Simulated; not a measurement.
# Simulated STM of W(110)-(2x1)-F, longbridge site

Aim: Tersoff-Hamann images and vacuum spectra of W(110)-(2x1)-F, longbridge site.

Program: an electronic-structure code. Level of theory: plane-wave DFT, PBE-D3(BJ), built-in PAW, in the first sound run; inputs show where later runs differ. Results are calculated unless marked as measured.

Most raw output is cut from this account.

**1. The structure**

The cell holds 9 atoms: 8 W and 1 F. Cell: a = 5.473 Å, b = 2.737 Å, c = 25.282 Å, α = 90.0°, β = 90.0°, γ = 70.5°. Vacuum lies along c.

Structure file:

```cif
data_structure
_symmetry_space_group_name_H-M 'P 1'
_symmetry_Int_Tables_number 1
_cell_length_a 5.4733
_cell_length_b 2.7366
_cell_length_c 25.2818
_cell_angle_alpha 90.000
_cell_angle_beta 90.000
_cell_angle_gamma 70.529
_cell_volume 357.02
loop_
_atom_site_label
_atom_site_type_symbol
_atom_site_fract_x
_atom_site_fract_y
_atom_site_fract_z
_atom_site_occupancy
W1 W 0.00000 0.00000 0.33621 1
W2 W 0.50000 0.00000 0.33621 1
W3 W 0.25000 0.50000 0.42459 1
W4 W 0.75000 0.50000 0.42459 1
W5 W 0.00000 0.00000 0.51297 1
W6 W 0.50000 0.00000 0.51297 1
W7 W 0.25000 0.50000 0.60136 1
W8 W 0.75000 0.50000 0.60136 1
F9 F 0.00000 0.00000 0.66379 1
```

**2. Relaxation**

The structure is relaxed first, because levels and dipoles at a surface follow the positions of the outer atoms.

File input.yaml:

```yaml
crystal:
  lattice:
    - [5.4732805519, 0.0, 0.0]
    - [0.9122134253, 2.5801291957, 0.0]
    - [0.0, 0.0, 25.2818348288]
  atoms:
    - { symbol: W, position: [0.0, 0.0, 0.336209775] }
    - { symbol: W, position: [0.5, 0.0, 0.336209775] }
    - { symbol: W, position: [0.25, 0.5, 0.4245917079] }
    - { symbol: W, position: [0.75, 0.5, 0.4245917079] }
    - { symbol: W, position: [0.0, 0.0, 0.5129736408] }
    - { symbol: W, position: [0.5, 0.0, 0.5129736408] }
    - { symbol: W, position: [0.25, 0.5, 0.6013555736] }
    - { symbol: W, position: [0.75, 0.5, 0.6013555736] }
    - { symbol: F, position: [0.0, 0.0, 0.663790225] }
kpoints:
  mp_grid: { grid: [6, 11, 1] }
hamiltonian:
  xc: pbe
  dispersion: d3bj
scf:
  occupations: { method: fermi_dirac, width: 0.1 }
  convergence: { dr2_threshold: 1.0e-08 }
efield:
  axis: 3
  dipole_correction: true
  ramp_position: 0.97
  ramp_width: 0.06
relax:
  f_tol: 0.015
  max_steps: 90
  constraints: [{ sites: [0, 1, 2, 3] }]
output:
  write_potential: true
  write_density: true
  volumetric_format: npy
```

Launch:

```
dft run input.yaml --threads 4 --pin off --max-ram 6144MiB --backend cpu --events-out ev --progress --plain --runs-dir out
```

Elapsed: 58 s, on 4 threads of Intel Xeon 6975P-C (Granite Rapids), shared host; peak memory 1.3 GiB.

This run has no spin polarisation although its electron count is odd.

Step by step:

| step | energy less that of the first step (eV) | largest force component (eV/Å) |
| --- | --- | --- |
| 1 | 0.0000 | 0.9662 |
| 2 | 0.0797 | 1.7031 |
| 3 | -0.1200 | 0.2295 |
| 4 | -0.1267 | 0.1378 |
| 5 | -0.1287 | 0.0215 |
| 6 | -0.1288 | 0.0058 |

Relaxation step 2 was tried and not accepted.

Forces are held to the 2 operations that the run works with; a distortion that breaks them can't arise in this run.

The atoms that moved most (Å):

| atom | dx | dy | dz | length |
| --- | --- | --- | --- | --- |
| W7 | 0.091 | 0.054 | -0.029 | 0.110 |
| W8 | -0.091 | -0.054 | -0.029 | 0.110 |
| F9 | 0.000 | 0.000 | -0.054 | 0.054 |
| W5 | 0.000 | 0.000 | 0.026 | 0.026 |
| W6 | 0.000 | 0.000 | -0.008 | 0.008 |

This step gave:

* energy at zero smearing: -83885.7111 eV
* work function, upper face: 5.002 eV
* work function, lower face: 4.915 eV
* dipole along the normal: -0.006843 e·Å
* step between the vacuum levels: 0.08769 eV

The relaxation took 6 steps and lowered the energy by 0.13 eV; the largest force on the free atoms ends at 0.0058 eV/Å.

The work function of the upper face is 5.00 eV.

**3. Images and spectra**

This step: plane-wave DFT, PBE-D3(BJ), built-in PAW; Tersoff-Hamann images.

In the Tersoff-Hamann model the current follows the density of the states between the Fermi level and the bias, at the tip's place. That density is a faint tail, so the mesh is dense, empty bands are added and converged tightly, and narrow windows give the spectrum.

File input.yaml:

```yaml
crystal:
  lattice:
    - [5.4732805519, 0.0, 0.0]
    - [0.9122134253, 2.5801291957, 0.0]
    - [0.0, 0.0, 25.2818348288]
  atoms:
    - { symbol: W, position: [0.0, 0.0, 0.336209775] }
    - { symbol: W, position: [0.5, 0.0, 0.336209775] }
    - { symbol: W, position: [0.25, 0.5, 0.4245917079] }
    - { symbol: W, position: [0.75, 0.5, 0.4245917079] }
    - { symbol: W, position: [0.0, 0.0, 0.5140177938] }
    - { symbol: W, position: [0.5, 0.0, 0.5126635339] }
    - { symbol: W, position: [0.2630543227, 0.5210078985, 0.6002001035] }
    - { symbol: W, position: [0.7369456773, 0.4789921015, 0.6002001035] }
    - { symbol: F, position: [0.0, 0.0, 0.6616640358] }
kpoints:
  mp_grid: { grid: [12, 24, 1] }
hamiltonian:
  xc: pbe
  dispersion: d3bj
scf:
  occupations: { method: fermi_dirac, width: 0.05 }
  convergence: { dr2_threshold: 1.0e-09 }
  n_extra_bands: 20
efield:
  axis: 3
  dipole_correction: true
  ramp_position: 0.97
  ramp_width: 0.06
output:
  band_densities:
    - { e_range: [-0.2, 0] }
    - { e_range: [-0.7, 0] }
    - { e_range: [-1.5, 0] }
    - { e_range: [0, 0.2] }
    - { e_range: [0, 0.7] }
    - { e_range: [0, 1.5] }
    - { e_range: [-2.0, -1.8] }
    - { e_range: [-1.8, -1.6] }
    - { e_range: [-1.6, -1.4] }
    - { e_range: [-1.4, -1.2] }
    - { e_range: [-1.2, -1.0] }
    - { e_range: [-1.0, -0.8] }
    - { e_range: [-0.8, -0.6] }
    - { e_range: [-0.6, -0.4] }
    - { e_range: [-0.4, -0.2] }
    - { e_range: [0.2, 0.4] }
    - { e_range: [0.4, 0.6] }
    - { e_range: [0.6, 0.8] }
    - { e_range: [0.8, 1.0] }
    - { e_range: [1.0, 1.2] }
    - { e_range: [1.2, 1.4] }
    - { e_range: [1.4, 1.6] }
    - { e_range: [1.6, 1.8] }
    - { e_range: [1.8, 2.0] }
  band_residual_tolerance: 0.0001
  dos: { projected: true, e_range: [-5, 4] }
  write_potential: true
  write_density: true
  volumetric_format: npy
basis:
  ecutwfc: "600 eV"
```

Elapsed: 1.8 min, on 4 threads; peak memory 4.5 GiB.

This step gave:

```yaml
energy_at_zero_smearing: -83885.7163 eV
work_function_lower_face: 4.923 eV
dipole_along_the_normal: -0.006164 e·Å
decay_constant_at_minus_0p2_v: 1.301 Å⁻¹
decay_constant_at_minus_0p7_v: 1.275 Å⁻¹
decay_constant_at_minus_1p5_v: 1.299 Å⁻¹
decay_constant_at_plus_0p2_v: 1.288 Å⁻¹
decay_constant_at_plus_0p7_v: 1.204 Å⁻¹
decay_constant_at_plus_1p5_v: 1.112 Å⁻¹
step_between_the_vacuum_levels: 0.07898 eV
```

Tip height over the top atom over a1 and a2. Constant current at the density 1.061e-07 e/Å^3, sample bias +0.2 V.

Ten even steps from '0' (3.96 Å) to '9' (4.06 Å):
```
99876544445555444456799
99876544445554433446789
88876544445554433345688
88765444445554332234677
77665433444544322223567
66654333344444321123456
55543323344443321112345
44432222334443211001234
33322112234443210000123
22211111234443210000112
22110001233443210000112
21100001233443210000111
21100001233443211000112
22100001233443321111222
32210001233443321112233
43211001234444322223344
54321111234444332233455
65432112234444433344566
76543222334554433345677
87654322344554444456778
88764333344555444456788
99865433445555444456899
99876443445555444457899
99876544445555444456899
```
Columns: a1 from 0 to 0.978; rows upwards: a2 from 0 to 0.958.

Tip height over the top atom over a1 and a2. Constant current at the density 2.896e-05 e/Å^3, sample bias +0.7 V.

Values in Å, 12 rows by 16 columns, each cell a mean:
```
2.61 2.59 2.55 2.51 2.49 2.50 2.52 2.54 2.54 2.53 2.51 2.49 2.50 2.53 2.58 2.60
2.59 2.57 2.54 2.50 2.48 2.50 2.52 2.54 2.54 2.53 2.51 2.49 2.48 2.51 2.55 2.58
2.54 2.54 2.50 2.48 2.47 2.49 2.51 2.53 2.54 2.52 2.50 2.47 2.46 2.47 2.51 2.54
2.49 2.49 2.46 2.44 2.45 2.48 2.51 2.53 2.54 2.52 2.49 2.46 2.43 2.43 2.46 2.48
2.44 2.43 2.42 2.41 2.43 2.47 2.50 2.53 2.53 2.52 2.48 2.44 2.41 2.40 2.42 2.43
2.41 2.40 2.39 2.39 2.42 2.46 2.50 2.53 2.53 2.51 2.48 2.44 2.40 2.39 2.39 2.41
2.42 2.41 2.39 2.40 2.42 2.47 2.50 2.53 2.53 2.51 2.48 2.44 2.41 2.40 2.41 2.42
2.46 2.44 2.42 2.42 2.44 2.47 2.51 2.53 2.53 2.51 2.48 2.45 2.43 2.43 2.45 2.46
2.52 2.50 2.46 2.45 2.46 2.48 2.51 2.53 2.54 2.52 2.49 2.46 2.46 2.47 2.50 2.52
2.56 2.54 2.51 2.48 2.47 2.49 2.52 2.54 2.54 2.52 2.50 2.48 2.48 2.51 2.55 2.57
2.60 2.58 2.54 2.50 2.49 2.50 2.52 2.54 2.54 2.53 2.51 2.49 2.50 2.53 2.57 2.60
2.61 2.60 2.55 2.51 2.50 2.50 2.52 2.54 2.54 2.53 2.51 2.50 2.51 2.54 2.59 2.61
```
Columns: a1 from 0 to 0.978; rows upwards: a2 from 0 to 0.958.

Tip height over the top atom over a1 and a2. Constant current at the density 3.023e-05 e/Å^3, sample bias -1.5 V.

Ten even steps from '_' (2.33 Å) to '@' (2.62 Å):
```
******++====++**##%%@@@@@@%%%%**++======++****
****++++====++**##%%@@@@@@%%%%**++======++++**
****++++====++**##%%@@@@@@%%##**++==----==++++
++++++======++**##%%@@@@@@%%##**++==----====++
==++========++**##%%@@@@@@@@##**++--::::--====
======----==++**##%%@@@@@@@@##**==--::::::--==
------------==**##%%@@@@@@@@##**==--::....::--
::::::::::--==**##%%@@@@@@@@%%**==--........::
........::--==**##%%@@@@@@@@%%**==::..______..
______....::==**##%%@@@@@@@@%%**==::..________
________..::==++##%%@@@@@@@@%%**==::..________
__________::==++##%%@@@@@@@@%%**==--..________
__________::--++##%%@@@@@@@@%%**++--..________
__________::--++##%%@@@@@@@@%%**++--::..______
....______::--++##%%@@@@@@@@%%**++--::........
::::......::--++##%%@@@@@@@@%%##++==::::::::::
--::::....::==++##%%@@@@@@@@%%##++==--::------
==--::::::::==++##%%@@@@@@@@%%##++==------====
====----::--==++##%%@@@@@@@@%%##++==========++
++++==------==++##%%@@@@@@@@%%##++========++++
**++++==----==**##%%@@@@@@@@%%##++======++++**
****++========**##%%@@@@@@@@%%##++======++****
****++++====++**##%%@@@@@@@@%%##++======++****
****++++====++**##%%@@@@@@@@%%**++======++****
```
Columns: a1 from 0 to 0.978; rows upwards: a2 from 0 to 0.958.

Tip height over the top atom over a1 and a2. Constant current at the density 5.857e-07 e/Å^3, sample bias -1.5 V.

Values in Å, 12 rows by 16 columns, each cell a mean:
```
3.94 3.94 3.95 3.97 4.00 4.04 4.06 4.08 4.08 4.07 4.04 4.01 3.98 3.96 3.94 3.94
3.93 3.94 3.95 3.97 4.00 4.04 4.06 4.08 4.08 4.07 4.04 4.01 3.97 3.95 3.93 3.93
3.92 3.93 3.94 3.97 4.00 4.04 4.06 4.08 4.08 4.07 4.04 4.00 3.97 3.94 3.92 3.92
3.91 3.92 3.94 3.96 4.00 4.04 4.06 4.08 4.08 4.07 4.04 4.00 3.96 3.93 3.92 3.91
3.90 3.91 3.93 3.96 3.99 4.03 4.06 4.08 4.08 4.07 4.04 4.00 3.96 3.93 3.91 3.90
3.90 3.90 3.92 3.95 3.99 4.03 4.06 4.08 4.08 4.07 4.04 4.00 3.96 3.93 3.91 3.90
3.90 3.90 3.92 3.95 3.99 4.03 4.06 4.08 4.08 4.07 4.04 4.01 3.97 3.93 3.91 3.90
3.90 3.91 3.92 3.95 3.99 4.03 4.06 4.08 4.08 4.07 4.05 4.01 3.97 3.94 3.92 3.91
3.91 3.92 3.93 3.95 3.99 4.03 4.06 4.08 4.08 4.07 4.05 4.01 3.98 3.95 3.93 3.92
3.93 3.93 3.94 3.96 3.99 4.03 4.06 4.08 4.08 4.07 4.05 4.02 3.98 3.96 3.94 3.93
3.93 3.94 3.95 3.97 4.00 4.03 4.06 4.08 4.08 4.07 4.05 4.02 3.98 3.96 3.94 3.94
3.94 3.94 3.95 3.97 4.00 4.04 4.06 4.08 4.08 4.07 4.05 4.01 3.98 3.96 3.95 3.94
```
Columns: a1 from 0 to 0.978; rows upwards: a2 from 0 to 0.958.

Density over a1 and a2. Constant height 4 Å over the top atom, sample bias +1.5 V.

Ten even steps from '_' (3.52 × 1e-6 e/Å³) to '@' (3.69 × 1e-6 e/Å³):
```
@@@@%%##**++++++**##%%%%%%##**++======++##%%@@
@@@@%%##**++++++**##%%%%%%##**++==--==++**##%%
%%%%%%##**++++****##%%%%%%##**==------==++##%%
######**++++++**##%%%%%%%%##**==--::::--==**##
********++++++**##%%%%@@%%##**==--::::::--==++
++++++++====++**##%%@@@@%%##**==::......::--==
--============++##%%@@@@@@##**==::..__....::--
::----------==++##%%@@@@@@%%**==::..____....::
..::::::::--==++**%%@@@@@@%%**==::..________..
..........::--++**%%@@@@@@%%**==--..__________
________..::--==**%%@@@@@@%%**++--..__________
__________..::==**##@@@@@@%%##++--::..________
__________..::==**##@@@@@@%%##++--::..________
..__________::--++##@@@@@@%%##++==--::........
....________::--++##%%@@@@@@##**==--::::::::..
::::..______..--++##%%@@@@%%##**++==--------::
----::..__..::--++##%%@@@@%%##**++============
++==--::....::--++##%%@@@@%%##**++======++++++
**++==--::::::--++**%%%%@@%%##**++++++++******
##**++==--::--==++**%%%%%%%%##**++++++**######
%%##**==------==++**##%%%%%%##**++++++**##%%%%
@@%%##++==----==++**##%%%%%%##**++++++**##%%@@
@@@@##**++======**####%%%%##****++++++**##@@@@
@@@@%%**++====++**##%%%%%%##**++====++**##%%@@
```
Columns: a1 from 0 to 0.978; rows upwards: a2 from 0 to 0.958.

The local density of states 4 A over the top atom by energy, zero at the Fermi level; values in e/(Å³ eV):

| energy (eV) | mean over the cell | over F (atom 9) | over W (atom 7) |
| --- | --- | --- | --- |
| -1.90 | 1.5e-7 | 7.5e-8 | 1.4e-7 |
| -1.70 | 1.7e-7 | 1.0e-7 | 1.7e-7 |
| -1.50 | 1.8e-7 | 1.1e-7 | 1.7e-7 |
| -1.30 | 2.5e-7 | 1.6e-7 | 2.4e-7 |
| -1.10 | 1.7e-7 | 1.1e-7 | 1.6e-7 |
| -0.90 | 2.6e-7 | 2.0e-7 | 2.5e-7 |
| -0.70 | 2.7e-7 | 2.4e-7 | 2.6e-7 |
| -0.50 | 4.9e-7 | 4.1e-7 | 4.6e-7 |
| -0.30 | 9.8e-7 | 8.0e-7 | 9.3e-7 |
| -0.10 | 4.6e-7 | 5.3e-7 | 4.1e-7 |
| 0.10 | 5.3e-7 | 6.3e-7 | 4.8e-7 |
| 0.30 | 1.1e-6 | 1.1e-6 | 1.1e-6 |
| 0.50 | 1.3e-6 | 1.4e-6 | 1.3e-6 |
| 0.70 | 1.3e-6 | 1.1e-6 | 1.2e-6 |
| 0.90 | 2.7e-6 | 2.6e-6 | 2.7e-6 |
| 1.10 | 4.2e-6 | 4.3e-6 | 4.1e-6 |
| 1.30 | 4.6e-6 | 4.7e-6 | 4.6e-6 |
| 1.50 | 4.6e-6 | 5.1e-6 | 4.6e-6 |
| 1.70 | 7.9e-6 | 8.5e-6 | 7.8e-6 |
| 1.90 | 1.0e-5 | 1.1e-5 | 1.0e-5 |

States from -1.5 to 0 eV. The planar mean of the window's density by height over the top atom:

| height over the top atom (Å) | planar mean of the window's density (e/Å³) |
| --- | --- |
| 1.50 | 4.3e-4 |
| 1.75 | 2.2e-4 |
| 2.00 | 1.1e-4 |
| 2.25 | 5.9e-5 |
| 2.50 | 3.0e-5 |
| 2.75 | 1.6e-5 |
| 3.00 | 8.0e-6 |
| 3.25 | 4.2e-6 |
| 3.50 | 2.2e-6 |
| 3.75 | 1.1e-6 |
| 4.00 | 5.9e-7 |
| 4.25 | 3.1e-7 |
| 4.50 | 1.6e-7 |
| 4.75 | 8.5e-8 |
| 5.00 | 4.5e-8 |
| 5.25 | 2.4e-8 |
| 5.50 | 1.3e-8 |
| 5.75 | 6.7e-9 |
| 6.00 | 3.5e-9 |
| 6.25 | 1.9e-9 |
| 6.50 | 9.9e-10 |
| 6.75 | 5.2e-10 |
| 7.00 | 2.8e-10 |

Projected DOS per atom over height of the atomic layer and energy from the Fermi level. Layers: W2 W2 W2 W2 F from below.

Ten even steps from '0' (0.03 states/eV) to '9' (1.89 states/eV), each cell a mean:
```
56530
79960
76770
65680
56560
55570
54460
53350
42250
42150
51130
41120
83240
84460
75570
66560
77660
49950
22320
34431
55541
35531
```
Columns: height of the atomic layer (Å) from 8.5 to 16.7 (not evenly spaced); rows upwards: energy from the Fermi level (eV) from -4.97 to 3.43.

Band density in the ca plane at fractional y = 0.000, with atoms of W and F within 0.2 Å of it.

Ten steps, logarithmic in the rise over the least value, from '0' (0.00 × 1e-2 Å⁻³) to '9' (9.64 × 1e-2 Å⁻³), each cell a mean:
```
66676421123455555444542797520000000000000000
56665322222345554445653244210000000000000000
55443333322234443335665311100000000000000000
55432233322223332224665421000000000000000000
55543333322233443223565431000000000000000000
56664322223345544333455431000000000000000000
66676421123345554333444321100000000000000000
66676421123455454333344321100000000000000000
66665421223345554333444431100000000000000000
55554322222334443223555431000000000000000000
55432333322223332224565421000000000000000000
55433333322223433235665321000000000000000000
55554322222234544345664222210000000000000000
66665421223345555445552576410000000000000000
66676421123456555444542898520000000000000000
```
Columns run along c (16.0 Å, from fractional 0.31 to 0.95 of the cell), rows up along a (5.5 Å). Atoms in or near the plane, at fractional coordinates: W at (0.34, 0.00), W at (0.34, 0.50), W at (0.51, 0.00), W at (0.51, 0.50), F at (0.66, 0.00).

(Continued in part 2 of 2.)

[Logs are printed without paths, hosts, clocks, repeated set-up lines and the standing remarks that a program may print on its own settings, such as how far it seeks lower states.]

[Hosts, paths, dates, database ids (printed as entryN), source tags and the programs' standing remarks are cut or masked in the printed files.]
